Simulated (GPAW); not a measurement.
# S K-edge XANES of NiS2 (Pnnm), part 2 of 3

What does one-electron theory with a core hole give for the S K edge of NiS2 (Pnnm)?

GPAW 26.7.0; X-ray absorption from dipole matrix elements to empty bands, plane-wave PAW LDA.

So far. Step 2 (The field without a hole): The mesh shows no gap, so the system is treated as a metal and the core electron is put at the Fermi level (neutral cell).

## 4. Spectrum with XCH, S atom 3

The holes are 5.8 Å apart. In GPAW the data set carries the hole's charge, so charge=0 means a charged cell and charge=-1 a neutral one. The excited electron is kept in the cell, where it fills the lowest empty states and screens the hole. After the field has converged, empty bands are computed with the density fixed and the dipole matrix elements are summed.

The absorber has 1 S at 2.08 Å, 1 Ni at 2.37 Å and 2 Ni at 2.40 Å (distorted tetrahedral, site symmetry m).

The input, xas.py:

```python
import numpy as np
from ase import Atoms
from ase.parallel import parprint, paropen
from gpaw import GPAW, PW, FermiDirac, Mixer, MixerDif, setup_paths
from gpaw.test import gen
setup_paths.insert(0, '.')
gen('S', name='fch1s', xcname='LDA', corehole=(1, 0, 1), write_xml=True)
from gpaw.mpi import world
world.barrier()

atoms = Atoms('Ni4S8',
    cell=[[-4.61226221, 0, -3.56422082],
     [4.61226221, 0, -3.56422082],
     [0, -5.70340001, -3.56422082]],
    scaled_positions=[[0, 0, 0],
     [0.5, 0.5, 0],
     [0.75, 0.25, 0.5],
     [0.25, 0.75, 0.5],
     [0.03476014, 0.35526023, 0.10997963],
     [0.53476014, 0.85526023, 0.10997963],
     [0.10526023, 0.28476014, 0.60997963],
     [0.60526023, 0.78476014, 0.60997963],
     [0.89473977, 0.71523986, 0.39002037],
     [0.39473977, 0.21523986, 0.39002037],
     [0.46523986, 0.14473977, 0.89002037],
     [0.96523986, 0.64473977, 0.89002037]],
    magmoms=[2.0, 2.0, -2.0, -2.0, 0.0, 0.0, 0.0, 0.0, 0.0, 0.0, 0.0, 0.0],
    pbc=True)
atoms.calc = calc = GPAW(legacy_gpaw=True, mode=PW(430, force_complex_dtype=True), xc='LDA', setups={4: 'fch1s'},
    kpts={'size': (3, 3, 3), 'gamma': True}, occupations=FermiDirac(0.1),
    charge=-1, mixer=MixerDif(0.05, 8, 50), maxiter=150,
    convergence={'density': 0.0001, 'eigenstates': 1e-6}, txt='scf.txt')
energy = atoms.get_potential_energy() + calc.get_reference_energy()
ef = calc.get_fermi_level()
out = dict(energy=energy, fermi=ef, forces=atoms.get_forces().tolist(), magmoms=atoms.get_magnetic_moments().tolist())
parprint(f'all-electron energy {energy:.4f} eV, Fermi level {ef:.4f} eV')
ev = np.array([[calc.get_eigenvalues(k, s) for k in range(len(calc.get_ibz_k_points()))] for s in range(calc.get_number_of_spins())])
out['homo'], out['lumo'], out['counts'] = ev[ev < ef].max(), ev[ev > ef].min(), sorted(set((ev < ef).sum((0, 2)).tolist()))
out['filled'] = (ev[:, 0] < ef).sum(1).tolist()

from ase.units import Ha
from gpaw.xas import dipole_matrix_elements
nb = int(calc.get_number_of_electrons() / 2) + 134
top, nb = nb, nb + 8 + nb // 12
nscf = calc.fixed_density(kpts={'size': (4, 4, 4), 'gamma': True}, nbands=nb,
    convergence={'bands': top, 'eigenstates': 5e-3}, maxiter=60, txt='nscf.txt')
cell = atoms.cell.array
ops = [cell.T @ U.T @ np.linalg.inv(cell.T) for U in nscf.wfs.kd.symmetry.op_scc]
E = np.arange(-6, 34, 0.1)
fwhm = np.interp(E, [4, 25], [0.9, 3.5])
Y, X, zero, highest = 0, 0, 1e9, 1e9
for spin in range(nscf.get_number_of_spins()):
    wfs = nscf.wfs
    mine = wfs.bd.get_slice()  # this rank's bands
    A = dipole_matrix_elements(wfs.setups[4])
    eps = np.zeros((wfs.kd.nibzkpts, nb))
    d = np.zeros((3, A.shape[1], wfs.kd.nibzkpts, nb), complex)
    for kpt in wfs.kpt_u:
        if kpt.s == spin and 4 in kpt.P_ani:
            eps[kpt.k, mine] = kpt.eps_n * Ha
            d[:, :, kpt.k, mine] = (kpt.weight * wfs.nspins / 2) ** 0.5 * np.inner(A, kpt.P_ani[4])
    world.sum(eps)
    world.sum(d)
    T = np.einsum('amkn,bmkn->abkn', d, d.conj()).real
    T = sum(np.einsum('ai,ijkn,bj->abkn', R, T, R) for R in ops) / len(ops)
    empty = eps > ef
    zero, highest = min(zero, eps[empty].min()), min(highest, eps[:, top - 1].min())
    lines = [(eps, T, empty)] if spin == 0 else lines + [(eps, T, empty)]
for eps, T, empty in lines:
    f = np.einsum('aakn->akn', T).reshape(3, -1)
    x = eps.ravel() - zero
    w = np.interp(x, E, fwhm) / 2.35482
    g = np.exp(-0.5 * ((E[:, None] - x) / w) ** 2) / (w * (2 * np.pi) ** 0.5)
    Y = Y + (f * empty.ravel()) @ g.T
    X = X + (f * ~empty.ravel()) @ g.T
out.update(E=E.round(2).tolist(), xas=Y.tolist(), xes=X.tolist(), zero=zero, valid=highest - zero, nk=len(eps), nb=nb)
for i in range(0, len(E), 10):
    parprint(f'{E[i]:7.2f}', *(f'{v:10.3e}' for v in Y[:, i]))
import json
with paropen('out.json', 'w') as f:
    json.dump(out, f)
```

Command:

```sh
$ OMP_NUM_THREADS=1 mpirun -n 4 gpaw python xas.py
```

Numbers of over 12 decimals in the logs are rounded to 6 here.

What it wrote:

```text
Input parameters:
  charge: -1
  convergence: {density: 0.0001,
                eigenstates: 1e-06}
  kpts: {gamma: True,
         size: (3, 3, 3)}
  maxiter: 150
  mixer: {backend: pulay,
          beta: 0.05,
          method: difference,
          nmaxold: 8,
          weight: 50}
  mode: {ecut: 430.0,
         force_complex_dtype: True,
         name: pw}
  occupations: {fixmagmom: False,
                name: fermi-dirac,
                width: 0.1}
  setups: {4: fch1s}

Initialize ...

[... PAW data sets ...]

Reference energy: -249314.025161  # eV

Spin-polarized calculation.
Initial magnetic moment: 0.000000

[... convergence settings ...]
Symmetries present (total): 1
  [... symmetry matrices ...]

27 k-points: 3 x 3 x 3 Monkhorst-Pack grid
14 k-points in the irreducible part of the Brillouin zone
       k-points in crystal coordinates                weights
   0:     0.00000000    0.00000000    0.00000000          1/27
   1:     0.00000000    0.00000000    0.33333333          2/27
   2:     0.00000000    0.33333333   -0.33333333          2/27
   3:     0.00000000    0.33333333    0.00000000          2/27
   4:     0.00000000    0.33333333    0.33333333          2/27
   5:     0.33333333   -0.33333333   -0.33333333          2/27
   6:     0.33333333   -0.33333333    0.00000000          2/27
   7:     0.33333333   -0.33333333    0.33333333          2/27
   8:     0.33333333    0.00000000   -0.33333333          2/27
   9:     0.33333333    0.00000000    0.00000000          2/27
          ...
  13:     0.33333333    0.33333333    0.33333333          2/27

Wave functions: Plane wave expansion
  Cutoff energy: 430.000 eV
  Number of coefficients (min, max): 3777, 3813
  Pulay-stress correction: 0.000000 eV/Ang^3 (de/decut=0.000000)
  Using FFTW library
  Wavefunction extrapolation:
    Improved wavefunction reuse through dual PAW basis

Occupation numbers: Fermi-Dirac:
  width: 0.1000  # eV

Eigensolver
   Davidson(niter=2)

Densities:
  Coarse grid: 28*28*35 grid
  Fine grid: 56*56*70 grid
  Total Charge: 0.000000

Density mixing:
  Method: difference
  Backend: pulay
  Linear mixing parameter: 0.05
  old densities: 8
  Width of damping distribution: 1.1
  Damping of long wavelength oscillations: 50

[... Hamiltonian set-up ...]
Number of atoms: 12
Number of atomic orbitals: 80
Number of bands in calculation: 72
Number of valence electrons: 113
Bands to converge: occupied

... initialized

Initializing position-dependent things.

Density initialized from atomic densities
Creating initial wave functions:
  72 bands from LCAO basis set

                Ni

                   S

                Ni

             S
                S  S
         Ni         Ni

         S   S
                S

         S

Atomic positions and initial magnetic moments

Positions:
   0 Ni     0.000000    0.000000    0.000000    ( 0.0000,  0.0000,  2.0000)
   1 Ni     0.000000    0.000000   -3.564221    ( 0.0000,  0.0000,  2.0000)
   2 Ni    -2.306131   -2.851700   -5.346331    ( 0.0000,  0.0000, -2.0000)
   3 Ni     2.306131   -2.851700   -5.346331    ( 0.0000,  0.0000, -2.0000)
   4 S      1.478230   -0.627258   -1.782110    ( 0.0000,  0.0000,  0.0000)
   5 S      1.478230   -0.627258   -5.346331    ( 0.0000,  0.0000,  0.0000)
   6 S      0.827901   -3.478958   -3.564221    ( 0.0000,  0.0000,  0.0000)
   7 S      0.827901   -3.478958   -7.128442    ( 0.0000,  0.0000,  0.0000)
   8 S     -0.827901   -2.224442   -7.128442    ( 0.0000,  0.0000,  0.0000)
   9 S     -0.827901   -2.224442   -3.564221    ( 0.0000,  0.0000,  0.0000)
  10 S     -1.478230   -5.076142   -5.346331    ( 0.0000,  0.0000,  0.0000)
  11 S     -1.478230   -5.076142   -8.910552    ( 0.0000,  0.0000,  0.0000)

Unit cell:
           periodic     x           y           z      points  spacing
  1. axis:    yes   -4.612262    0.000000   -3.564221    28     0.1806
[...]
iter:  17  -101.911383c  -4.77  -3.38    -0.2061
iter:  18  -101.911216c  -5.73  -3.64    -0.2140
iter:  19  -101.911309c  -6.42c -3.75    -0.2293
iter:  20  -101.911289c  -6.25c -3.78    -0.2436
iter:  21  -101.911537c  -5.63  -3.89    -0.3027
iter:  22  -101.911619c  -6.33c -4.29c   -0.3150

Converged after 22 iterations.

Dipole moment: (0.579694, 0.058159, 0.575199) |e|*Ang

Total magnetic moment: (0.000000, 0.000000, -0.314955)
Local magnetic moments:
   0 Ni ( 0.000000,  0.000000, -0.069690)
   1 Ni ( 0.000000,  0.000000, -0.069689)
   2 Ni ( 0.000000,  0.000000, -0.085668)
   3 Ni ( 0.000000,  0.000000,  0.022191)
   4 S  ( 0.000000,  0.000000, -0.062227)
   5 S  ( 0.000000,  0.000000, -0.002003)
   6 S  ( 0.000000,  0.000000, -0.003139)
   7 S  ( 0.000000,  0.000000, -0.003139)
   8 S  ( 0.000000,  0.000000, -0.003786)
   9 S  ( 0.000000,  0.000000, -0.003786)
  10 S  ( 0.000000,  0.000000, -0.010101)
  11 S  ( 0.000000,  0.000000, -0.009443)

Energy contributions relative to reference atoms: (reference = -249314.025161)

Kinetic:        +64.883414
Potential:      -57.139025
External:        +0.000000
XC:            -109.839543
Entropy (-ST):   -0.329520
Local:           +0.348296
SIC:             +0.000000
--------------------------
Free energy:   -102.076379
Extrapolated:  -101.911619

Spin contamination: 0.376773 electrons
Showing only first 2 kpts
                      Up                     Down
 Kpt  Band  Eigenvalues  Occupancy  Eigenvalues  Occupancy
  0    54      7.47613    0.45376      7.39441    0.65287
  0    55      7.78694    0.03579      7.70171    0.08008
  0    56      8.01231    0.00388      7.89662    0.01224
  0    57      8.03106    0.00322      8.00891    0.00402

  1    54      7.08303    0.97692      7.03631    0.98541
  1    55      7.55607    0.27192      7.50156    0.39179
  1    56      8.05926    0.00243      7.93919    0.00803
  1    57      8.30241    0.00021      8.19772    0.00061

Fermi level: 7.45758

No gap
No difference between direct/indirect transitions

Forces in eV/Ang:
  0 Ni   -0.57884    0.18319    0.63659
  1 Ni   -0.57885    0.18319   -0.63659
  2 Ni    0.18316   -0.69254    0.00000
  3 Ni    0.04491   -0.08815   -0.00000
  4 S    -0.92235   -0.61665    0.00001
  5 S    -0.46903   -0.16793   -0.00001
  6 S     0.48923   -0.20609    0.02608
  7 S     0.48924   -0.20609   -0.02608
  8 S    -0.50550    0.16976   -0.02504
  9 S    -0.50550    0.16975    0.02504
 10 S     0.59724    0.11996    0.00001
 11 S     1.74948    1.15569   -0.00001
Scalar-relativistic atomic LDA calculation for S (Sulfur, Z=16)
Core hole in 1s state (1s occupation: 1.0)
450 radial gridpoints.
|------------------------------------------------|
|------------------------------------------------|
[... the atom generator's iteration count ...]

Energy contributions:
-------------------------
Kinetic:     +307.027779
XC:           -20.036781
Potential:   -593.463960
-------------------------
Total:       -306.472962

state      eigenvalue         ekin         rmax
-----------------------------------------------
1s^1.0 :   -94.587655   125.271961        0.063
2s^2.0 :    -9.346963    20.537295        0.374
2p^6.0 :    -7.528664    20.376522        0.303
3s^2.0 :    -1.141348     3.532854        1.290
3p^4.0 :    -0.722112     2.839097        1.384
-----------------------------------------------
(units: Bohr and Hartree)

Generating PAW setup
Kinetic energy of the core from tauc = 289.375410
Cutoffs:
rc(s)=1.840
rc(p)=1.850
rc(d)=1.700
rc(vbar)=1.720
rc(comp)=1.430
rc(nct)=1.850

Kinetic energy of the core states: 288.605682
Charge: 1.0
Core electrons: 9.0
Valence electrons: 6.0
Pseudo-core charge: 0.024693
Shape function alpha=4.890
Pseudo-electron charge 6.344591
state    eigenvalue         norm
--------------------------------
3s(2) :    -1.141348     1.235204
*s    :    -0.141348
3p(4) :    -0.722112     0.962372
*p    :     0.277888
*d    :     0.000000
--------------------------------

Diagonalizing with gridspacing h=0.050

state   all-electron     PAW
-------------------------------
3s:      -1.141348    -1.142157
3p:      -0.722112    -0.722797
*d:                   -0.153507
*f:                   -0.016109
-------------------------------
all-electron energy -249415.9368 eV, Fermi level 7.4576 eV
  -6.00  6.998e-61  7.542e-61  5.916e-61
  -5.00  1.776e-44  1.890e-44  1.586e-44
  -4.00  4.948e-31  5.293e-31  4.796e-31
  -3.00  1.544e-20  1.723e-20  1.697e-20
  -2.00  5.659e-13  6.996e-13  7.535e-13
  -1.00  2.939e-08  4.121e-08  4.803e-08
  -0.00  6.160e-06  6.097e-06  5.873e-06
[...]
31.00  3.542e-06  3.787e-06  3.992e-06
  32.00  3.520e-06  3.981e-06  4.633e-06
  33.00  3.398e-06  4.133e-06  5.324e-06
```

Elapsed: 3.3 min, on 4 MPI ranks of Intel Xeon Platinum 8559C (Emerald Rapids), shared host; peak memory 0.73 GiB; 13 min of CPU time.

The S K spectrum, S atom 3, excited-electron core hole (neutral cell) (energy from the lowest empty level; intensity scaled to a mean of 1 over the first 20 eV; polarised curves are means over the symmetry-equivalent atoms):

```tsv
E (eV)	isotropic	ε ∥ x	ε ∥ y	ε ∥ z
-2.0	0.00	0.00	0.00	0.00
-1.5	0.00	0.00	0.00	0.00
-1.0	0.01	0.01	0.01	0.01
-0.5	0.17	0.13	0.17	0.20
0.0	1.08	1.10	1.09	1.05
0.5	2.78	4.13	2.73	1.46
1.0	3.48	6.14	3.50	0.81
1.5	1.63	2.87	1.70	0.32
2.0	0.67	0.97	0.71	0.34
2.5	0.37	0.46	0.41	0.24
3.0	0.07	0.08	0.08	0.05
3.5	0.11	0.10	0.12	0.11
4.0	0.45	0.39	0.45	0.53
4.5	0.89	0.71	0.90	1.07
5.0	0.99	0.73	1.09	1.16
5.5	0.81	0.58	0.93	0.93
6.0	0.79	0.62	0.83	0.91
6.5	0.95	0.88	0.90	1.09
7.0	1.12	1.10	1.03	1.21
7.5	1.14	1.10	1.09	1.23
8.0	1.16	1.05	1.16	1.27
8.5	1.21	1.06	1.27	1.30
9.0	1.21	1.07	1.31	1.26
9.5	1.18	1.05	1.29	1.21
10.0	1.16	1.05	1.23	1.20
10.5	1.10	1.03	1.12	1.16
11.0	1.01	0.97	0.97	1.08
11.5	0.92	0.90	0.86	0.99
12.0	0.88	0.87	0.83	0.94
12.5	0.90	0.89	0.86	0.94
13.0	0.91	0.93	0.89	0.92
13.5	0.90	0.97	0.87	0.87
14.0	0.87	0.97	0.83	0.82
14.5	0.85	0.95	0.80	0.79
15.0	0.82	0.92	0.77	0.78
15.5	0.81	0.87	0.77	0.78
16.0	0.80	0.84	0.79	0.76
16.5	0.80	0.82	0.84	0.73
17.0	0.81	0.83	0.90	0.69
17.5	0.83	0.86	0.95	0.68
18.0	0.86	0.90	0.99	0.68
18.5	0.88	0.93	1.00	0.72
19.0	0.89	0.94	0.98	0.77
19.5	0.89	0.93	0.93	0.80
20.0	0.87	0.91	0.88	0.82
20.5	0.85	0.89	0.83	0.82
21.0	0.82	0.86	0.80	0.80
21.5	0.80	0.84	0.77	0.78
22.0	0.78	0.82	0.76	0.76
22.5	0.77	0.81	0.75	0.75
23.0	0.76	0.80	0.74	0.74
23.5	0.75	0.80	0.72	0.73
24.0	0.73	0.79	0.70	0.71
24.5	0.72	0.77	0.67	0.70
25.0	0.70	0.75	0.65	0.69
25.5	0.68	0.73	0.63	0.68
26.0	0.67	0.71	0.61	0.69
26.5	0.66	0.69	0.60	0.69
27.0	0.65	0.67	0.60	0.69
27.5	0.65	0.65	0.60	0.69
28.0	0.64	0.63	0.60	0.68
28.5	0.63	0.61	0.61	0.66
29.0	0.62	0.60	0.62	0.65
29.5	0.62	0.60	0.63	0.64
30.0	0.63	0.61	0.64	0.65
30.5	0.65	0.62	0.66	0.67
31.0	0.67	0.63	0.68	0.71
31.5	0.70	0.63	0.69	0.77
32.0	0.72	0.63	0.71	0.83
```

Main maxima below 24 eV (height): 0.9 eV (3.58), 4.8 eV (1.01), 8.8 eV (1.22) and 19.1 eV (0.89). A K edge sees empty p states; the first features are S p mixed into the empty d states of the Ni neighbours, and the broad ones above probably into the cations' higher empty bands.

The total-energy difference is 2457.76 eV. The functional leaves an error in such absolute values: in the free atom LDA prices this hole 9.1 eV below PBE (computed apart), and PBE is itself good to a few eV.

## 5. Cell without a hole, the energy reference

The cell and mesh change for the next run, so it gets a reference energy of its own.

The input, scf.py:

```python
import numpy as np
from ase import Atoms
from ase.parallel import parprint, paropen
from gpaw import GPAW, PW, FermiDirac, Mixer, MixerDif, setup_paths
from gpaw.test import gen
setup_paths.insert(0, '.')
gen('S', name='nch1s', xcname='LDA', corehole=(1, 0, 0), write_xml=True)
from gpaw.mpi import world
world.barrier()

atoms = Atoms('Ni2S4',
    cell=[[0, 0, 3.56422082],
     [4.61226221, 0, 0],
     [0, 5.70340001, 0]],
    scaled_positions=[[0, 0, 0],
     [0.5, 0.5, 0.5],
     [0.5, 0.32050009, 0.89002037],
     [0, 0.17949991, 0.39002037],
     [0, 0.82050009, 0.60997963],
     [0.5, 0.67949991, 0.10997963]],
    magmoms=[2.0, -2.0, 0.0, 0.0, 0.0, 0.0],
    pbc=True)
atoms.calc = calc = GPAW(legacy_gpaw=True, mode=PW(430, force_complex_dtype=True), xc='LDA', setups={2: 'nch1s'},
    kpts={'size': (5, 4, 3), 'gamma': True}, occupations=FermiDirac(0.1),
    charge=0, mixer=MixerDif(0.05, 8, 50), maxiter=150,
    convergence={'density': 0.0001, 'eigenstates': 1e-6}, txt='scf.txt')
energy = atoms.get_potential_energy() + calc.get_reference_energy()
ef = calc.get_fermi_level()
out = dict(energy=energy, fermi=ef, forces=atoms.get_forces().tolist(), magmoms=atoms.get_magnetic_moments().tolist())
parprint(f'all-electron energy {energy:.4f} eV, Fermi level {ef:.4f} eV')
ev = np.array([[calc.get_eigenvalues(k, s) for k in range(len(calc.get_ibz_k_points()))] for s in range(calc.get_number_of_spins())])
out['homo'], out['lumo'], out['counts'] = ev[ev < ef].max(), ev[ev > ef].min(), sorted(set((ev < ef).sum((0, 2)).tolist()))
out['filled'] = (ev[:, 0] < ef).sum(1).tolist()
import json
with paropen('out.json', 'w') as f:
    json.dump(out, f)
```

Command:

```sh
$ OMP_NUM_THREADS=1 mpirun -n 4 gpaw python scf.py
```

What it wrote:

```text
Input parameters:
  convergence: {density: 0.0001,
                eigenstates: 1e-06}
  kpts: {gamma: True,
         size: (5, 4, 3)}
  maxiter: 150
  mixer: {backend: pulay,
          beta: 0.05,
          method: difference,
          nmaxold: 8,
          weight: 50}
  mode: {ecut: 430.0,
         force_complex_dtype: True,
         name: pw}
  occupations: {fixmagmom: False,
                name: fermi-dirac,
[...]
3s(2) :    -0.634959     1.191395
*s    :     0.365041
3p(4) :    -0.261139     0.997058
*p    :     0.738861
*d    :     0.000000
--------------------------------

Diagonalizing with gridspacing h=0.050

state   all-electron     PAW
-------------------------------
3s:      -0.634959    -0.635587
3p:      -0.261139    -0.261554
*d:                    0.043150
*f:                    0.074695
-------------------------------
all-electron energy -125936.8828 eV, Fermi level 7.3595 eV
[key lines of the parts left out:]
Converged after 14 iterations.
Dipole moment: (-0.000000, -0.000000, -0.000000) |e|*Ang
Free energy:    -37.428435
Fermi level: 7.35947
```

Wall time 16 s (4 MPI ranks); peak memory 0.25 GiB; 61 s of CPU time.

(Part 2 of 3 ends here.)

[Banner, clock and machine lines of the logs are left out without a mark of their own.]

[Logs are printed without paths, hosts, clocks, repeated set-up lines and the standing remarks that a program may print on its own settings, such as how far it seeks lower states.]

[Hosts, paths, dates, database ids (printed as entryN), source tags and the programs' standing remarks are cut or masked in the printed files.]

[Lists of maxima count a maximum above −3 eV only where it reaches 4 % of the highest in the window and stands out from its surroundings by 2 % of it (1.5 % where it reaches 55 %); shoulders and weaker maxima are passed over, and of the rest the first, up to two pre-edge ones and the few strongest are named.]
